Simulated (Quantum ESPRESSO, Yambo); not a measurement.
A series of runs on ZrSe2 (1T monolayer).

The cell holds 3 atoms: 1 Zr and 2 Se. Cell: a = 3.808 Å, b = 3.808 Å, c = 16.000 Å, α = 90.0°, β = 90.0°, γ = 120.0°. Vacuum lies along c.

```xyz
3
Lattice="3.8082 0.0000 0.0000 -1.9041 3.2980 0.0000 0.0000 0.0000 16.0000" Properties=species:S:1:pos:R:3
Zr    0.0000    0.0000    8.0000
Se    0.0000    2.1987    9.5766
Se    1.9041    1.0993    6.4234
```

The structure was relaxed with PBE. The runs that relaxed it are not among those shown.

Binding of the lowest exciton below the direct gap on several meshes, with spin-orbit coupling. Program: Yambo 5.3.0.

| run | 100 / in-plane k points | binding (eV) |
| --- | --- | --- |
| 18×18×1 | 0.3086 | 0.465 |
| 15×15×1 | 0.4444 | 0.503 |
| 6×6×1 | 2.778 | 0.695 |

**Question.** Fit the values against 100 / in-plane k points by a straight line and predict the withheld run, 12×12×1 (100 / in-plane k points = 0.6944). How good is the prediction?

Least squares: the means are x = 1.177 and y = 0.554 eV; Σ(x − x̄)(y − ȳ) = 0.3407 and Σ(x − x̄)² = 3.853, so the slope is 0.08843.

binding: 0.450 +0.0884 x eV, with an r.m.s. residual of 0.011 eV. It predicts 0.512 eV; the run gave 0.559 eV, a miss of +0.047 eV, 20 % of the range of the series. The form is too simple for this series.

With all rows in place the slope between neighbours lies between +0.06521 and +0.2829, so the series is no line and its intercept is not to be trusted; the two rows nearest to it give 0.377 eV.

Limits: not at the basis limit.

Measured cost of this study's runs, whether or not they are used above (PBE, spin-orbit, ZrSe2, 3 atoms, cutoff 104 Ry), on shared hosts:

| program | run | k-mesh | bands | hardware | wall time |
| --- | --- | --- | --- | --- | --- |
| Quantum ESPRESSO's pw.x | SCF | 9×9×1 | – | 8 MPI ranks of Intel Xeon 6975P-C (Granite Rapids) | 2.4 min |
| Quantum ESPRESSO's pw.x | states at fixed density | 6×6×1 | 106 | 8 MPI ranks of Intel Xeon 6975P-C (Granite Rapids) | 28 s |
| Quantum ESPRESSO's pw.x | states at fixed density | 12×12×1 | 106 | 8 MPI ranks of Intel Xeon 6975P-C (Granite Rapids) | 71 s |
| Quantum ESPRESSO's pw.x | states at fixed density | 15×15×1 | 106 | 8 MPI ranks of Intel Xeon 6975P-C (Granite Rapids) | 69 s |
| Quantum ESPRESSO's pw.x | states at fixed density | 18×18×1 | 106 | 8 MPI ranks of Intel Xeon 6975P-C (Granite Rapids) | 95 s |

Each time is that of one step. Some steps read the files of earlier runs, which need not all be listed here.

[Paths, hosts, dates, memory and timing lines, banners, echoed tables and standing remarks are left out of the program output.]

[Logs are printed without paths, hosts, clocks, repeated set-up lines and the standing remarks that a program may print on its own settings, such as how far it seeks lower states.]

[Runs of the session that timed out or met a known fault of the program may be left out.]

[Hosts, paths, dates, database ids (printed as entryN), source tags and the programs' standing remarks are cut or masked in the printed files.]

[This study's Quantum ESPRESSO runs used version 7.5.]
